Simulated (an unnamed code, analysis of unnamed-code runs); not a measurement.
## NiPtF6 (R-3): does an added electron stay on Ni?

Question: does an added electron stay on the Ni atom where it is started in NiPtF6 (R-3), and if so, how high is the barrier for a hop to another Ni site nearby? Model: a cell of 64 host atoms.

Main program and level: unnamed code; plane-wave PAW DFT, PBEsol+U; relaxation of all atoms of a supercell at fixed charge in a uniform background; PAW set soft_1.

## (1) Set-up

The cell holds 64 atoms: 8 Ni, 8 Pt and 48 F. Its edges and angles: a = 10.725 Å, b = 10.725 Å, c = 10.725 Å, α = 55.0°, β = 55.0°, γ = 55.0°. It derives from NiPtF6 (space group R-3). Nearest the centre at fractional (0.250, 0.750, 0.500): F27 at 1.42 Å, F23 at 1.42 Å, F21 at 2.39 Å, F32 at 2.39 Å, Ni9 at 2.48 Å, Ni57 at 2.48 Å, F62 at 2.54 Å, F52 at 2.54 Å.

Hubbard terms: Ni d 4.5 eV. They were chosen, not fitted, to curb self-interaction in the shells named, the trial site's among them. The two sites are Ni57 and Ni9. The cell's shortest repeat is 9.9 Å. The host's moments were started ferromagnetic, high spin; both sites carry the same spin direction.

## (2) The cell without the carrier

The neutral cell is relaxed first, from small random displacements, so that bond lengths and moments with the carrier can be set beside those of a relaxed cell without it.

neutral.relax/input.yaml

```yaml
crystal:
  lattice:
    - [4.95479961, 2.86065485, 9.07181125]
    - [-4.95479961, 2.86065485, 9.07181125]
    - [0.0, -5.7213098, 9.07181122]
  atoms:
    - { symbol: Ni, position: [0.0, 0.0, 0.0], spin: 2.0 }
    - { symbol: Pt, position: [0.25, 0.25, 0.25] }
    - { symbol: F, position: [0.202453, 0.371927, 0.051626] }
    - { symbol: F, position: [0.051626, 0.202453, 0.371927] }
    - { symbol: F, position: [0.128073, 0.448374, 0.297547] }
    - { symbol: F, position: [0.448374, 0.297547, 0.128073] }
    - { symbol: F, position: [0.297547, 0.128073, 0.448374] }
    - { symbol: F, position: [0.371927, 0.051626, 0.202453] }
    - { symbol: Ni, position: [0.0, 0.0, 0.5], spin: 2.0 }
    - { symbol: Pt, position: [0.25, 0.25, 0.75] }
    - { symbol: F, position: [0.202453, 0.371927, 0.551626] }
    - { symbol: F, position: [0.051626, 0.202453, 0.871927] }
    - { symbol: F, position: [0.128073, 0.448374, 0.797547] }
    - { symbol: F, position: [0.448374, 0.297547, 0.628073] }
    - { symbol: F, position: [0.297547, 0.128073, 0.948374] }
    - { symbol: F, position: [0.371927, 0.051626, 0.702453] }
    - { symbol: Ni, position: [0.0, 0.5, 0.0], spin: 2.0 }
    - { symbol: Pt, position: [0.25, 0.75, 0.25] }
    - { symbol: F, position: [0.202453, 0.871927, 0.051626] }
    - { symbol: F, position: [0.051626, 0.702453, 0.371927] }
    - { symbol: F, position: [0.128073, 0.948374, 0.297547] }
    - { symbol: F, position: [0.448374, 0.797547, 0.128073] }
    - { symbol: F, position: [0.297547, 0.628073, 0.448374] }
    - { symbol: F, position: [0.371927, 0.551626, 0.202453] }
    - { symbol: Ni, position: [0.0, 0.5, 0.5], spin: 2.0 }
    - { symbol: Pt, position: [0.25, 0.75, 0.75] }
    - { symbol: F, position: [0.202453, 0.871927, 0.551626] }
    - { symbol: F, position: [0.051626, 0.702453, 0.871927] }
    - { symbol: F, position: [0.128073, 0.948374, 0.797547] }
    - { symbol: F, position: [0.448374, 0.797547, 0.628073] }
    - { symbol: F, position: [0.297547, 0.628073, 0.948374] }
    - { symbol: F, position: [0.371927, 0.551626, 0.702453] }
    - { symbol: Ni, position: [0.5, 0.0, 0.0], spin: 2.0 }
    - { symbol: Pt, position: [0.75, 0.25, 0.25] }
    - { symbol: F, position: [0.702453, 0.371927, 0.051626] }
    - { symbol: F, position: [0.551626, 0.202453, 0.371927] }
    - { symbol: F, position: [0.628073, 0.448374, 0.297547] }
    - { symbol: F, position: [0.948374, 0.297547, 0.128073] }
    - { symbol: F, position: [0.797547, 0.128073, 0.448374] }
    - { symbol: F, position: [0.871927, 0.051626, 0.202453] }
    - { symbol: Ni, position: [0.5, 0.0, 0.5], spin: 2.0 }
    - { symbol: Pt, position: [0.75, 0.25, 0.75] }
    - { symbol: F, position: [0.702453, 0.371927, 0.551626] }
    - { symbol: F, position: [0.551626, 0.202453, 0.871927] }
    - { symbol: F, position: [0.628073, 0.448374, 0.797547] }
    - { symbol: F, position: [0.948374, 0.297547, 0.628073] }
    - { symbol: F, position: [0.797547, 0.128073, 0.948374] }
    - { symbol: F, position: [0.871927, 0.051626, 0.702453] }
    - { symbol: Ni, position: [0.5, 0.5, 0.0], spin: 2.0 }
    - { symbol: Pt, position: [0.75, 0.75, 0.25] }
    - { symbol: F, position: [0.702453, 0.871927, 0.051626] }
    - { symbol: F, position: [0.551626, 0.702453, 0.371927] }
    - { symbol: F, position: [0.628073, 0.948374, 0.297547] }
    - { symbol: F, position: [0.948374, 0.797547, 0.128073] }
    - { symbol: F, position: [0.797547, 0.628073, 0.448374] }
    - { symbol: F, position: [0.871927, 0.551626, 0.202453] }
    - { symbol: Ni, position: [0.5, 0.5, 0.5], spin: 2.0 }
    - { symbol: Pt, position: [0.75, 0.75, 0.75] }
    - { symbol: F, position: [0.702453, 0.871927, 0.551626] }
    - { symbol: F, position: [0.551626, 0.702453, 0.871927] }
    - { symbol: F, position: [0.628073, 0.948374, 0.797547] }
    - { symbol: F, position: [0.948374, 0.797547, 0.628073] }
    - { symbol: F, position: [0.797547, 0.628073, 0.948374] }
    - { symbol: F, position: [0.871927, 0.551626, 0.702453] }
basis:
  ecutwfc: 420
  xc_grid: 2
hamiltonian:
  xc: pbesol
  hubbard:
    sites: [{ species: Ni, l: d, u_eff: 4.5 }]
    projectors: ortho-atomic
  pseudopotentials: { kind: paw, paw: { folder: soft_1 }, xc_functional: pbe }
kpoints:
  mp_grid: { grid: [1, 1, 1] }
magnetization:
  spin_polarized: true
  initial_magnetization: 16
  spin_locking: { lock_magnetization: hard }
scf:
  occupations: { method: fermi_dirac, width: 0.01 }
  max_iter: 120
  lower_state_search: "off"
output:
  forces: true
relax:
  f_tol: 0.02
  max_steps: 70
  random_displacement: { amplitude: 0.04, seed: 5620 }
checkpoint:
  write: "../neutral.relax.run"
  compress: false
  write_wavefunctions: true
  write_every: 100000
```

Started as:

```bash
> dft run input.yaml --threads 8 --pin off --max-ram 17899MiB --backend cpu --events-out ev --progress --plain --runs-dir out
```

Numbers of over 12 decimals in the logs are rounded to 6 here.

What it wrote:

```text
[... repeated set-up lines and file paths are left out, and long positions are rounded to six places ...]
Engine: dft, aarch64-unknown-linux-gnu
Pseudopotentials: kind: paw
Pseudopotential: Ni, paw, valence charge 18, recommended cutoff 420 eV (normal), soft_1/Ni.paw
Pseudopotential: Pt, paw, valence charge 18, recommended cutoff 420 eV (normal), soft_1/Pt.paw
Pseudopotential: F, paw, valence charge 7, recommended cutoff 420 eV (normal), soft_1/F.paw
Functional definition: PBEsol
  exchange = pbesol_x
  correlation = pbesol_c
Crystal: 64 atoms, lattice volume = 771.502 Å³
Basis set: ecut = 420 eV, 15145 PW (Γ), exchange–correlation on 144×144×144 points (8 copies of the dense FFT grid, shifted against one another)
Bands: 384, of which v1, the nominal top of the filled ones, is band 312 counted from 1 (311 counted from 0)
Symmetry: 1 space group operations
k-points: 1
Non-local potential: Ni, projectors of the file, l = 0: 3, l = 1: 2, l = 2: 3, l = 3: 1
Non-local potential: Pt, projectors of the file, l = 0: 3, l = 1: 2, l = 2: 2, l = 3: 1
Non-local potential: F, projectors of the file, l = 0: 2, l = 1: 2, l = 2: 1
PAW form: soft (Blöchl's): semilocal exchange-correlation on the pseudo side does not see the compensation charge
PAW frozen core: Ni, regenerated for the run's functional, and the local potential with it (the file was generated under x = pbe(κ = 0.804, μ = 0.219515), c = pbe(β = 0.066725))
PAW frozen core: Pt, regenerated for the run's functional, and the local potential with it (the file was generated under x = pbe(κ = 0.804, μ = 0.219515), c = pbe(β = 0.066725))
[...]
[... 4 atoms left out ...]
  atom  32  F     -0.00352208     0.00589019     0.00143453
  [... 19 atoms left out ...]
  atom  52  F      0.00178463     0.00868069     0.00177213
  [... 4 atoms left out ...]
  atom  57  Ni     0.00552029    -0.01340161    -0.00456921
  [... 4 atoms left out ...]
  atom  62  F      0.00043385    -0.00053649     0.00796872
[...]
max |Σ_I F_I| component: 1.89e-5 eV/Å
--- Band table (eV) ---
  k-point 0 ↑: bands = ["-98.2417", "-98.2415", "-98.2399", "-98.2396", [... 376 left out ...] "18.3961", "18.7140", "18.7154", "18.8655"]
  k-point 0 ↓: bands = ["-96.0251", "-96.0250", "-96.0234", "-96.0231", [... 376 left out ...] "18.4296", "18.8423", "18.8437", "18.9169"]
Occupation matrices written to <dir>
--- Relaxed structure (4 steps of the walk, 4 accepted, 0 SCFs on fresh bases) ---
  F+E_penalty+E_count = -183898.14410496 eV   max|allowed force component| = 1.922e-2 eV/Å
  atoms:
    - { symbol: Ni, position: [7.114355952098532e-5, 0.000544, -0.000692] }
    - { symbol: Pt, position: [0.250428, 0.250630, 0.249040] }
[...]
- { symbol: Ni, position: [0.000312, 0.000743, 0.499315] }
[...]
- { symbol: Pt, position: [0.250038, 0.750545, 0.249392] }
[...]
- { symbol: F, position: [0.128466, 0.948942, 0.296614] }
    [... 1 atom left out ...]
    - { symbol: F, position: [0.296940, 0.628752, 0.448042] }
[...]
- { symbol: Pt, position: [0.250046, 0.750330, 0.749503] }
    - { symbol: F, position: [0.203081, 0.871833, 0.550958] }
[...]
- { symbol: F, position: [0.371544, 0.551810, 0.702480] }
    [... 19 atoms left out ...]
    - { symbol: F, position: [0.551639, 0.703251, 0.371311] }
    [... 4 atoms left out ...]
    - { symbol: Ni, position: [0.499949, 0.500689, 0.499366] }
    [... 4 atoms left out ...]
    - { symbol: F, position: [0.948588, 0.797823, 0.627291] }
    [... 2 atoms left out ...]
[key lines of the parts left out:]
SCF converged after 8 iterations
Magnetization: 16.0000 μB (320.0000 up, 304.0000 down)
Free energy (F): -183898.144105 eV
Fermi energy:    6.407277 (↑ 6.467910, ↓ 6.374489) eV
```

Elapsed: 40 s, on 8 threads of Arm Neoverse V2, shared host; peak memory 2.1 GiB.

The largest displacement from an ideal site is 0.008 Å.

[end of part 1 of 2]

[Logs are printed without paths, hosts, clocks, repeated set-up lines and the standing remarks that a program may print on its own settings, such as how far it seeks lower states.]

[Hosts, paths, dates, database ids (printed as entryN), source tags and the programs' standing remarks are cut or masked in the printed files.]
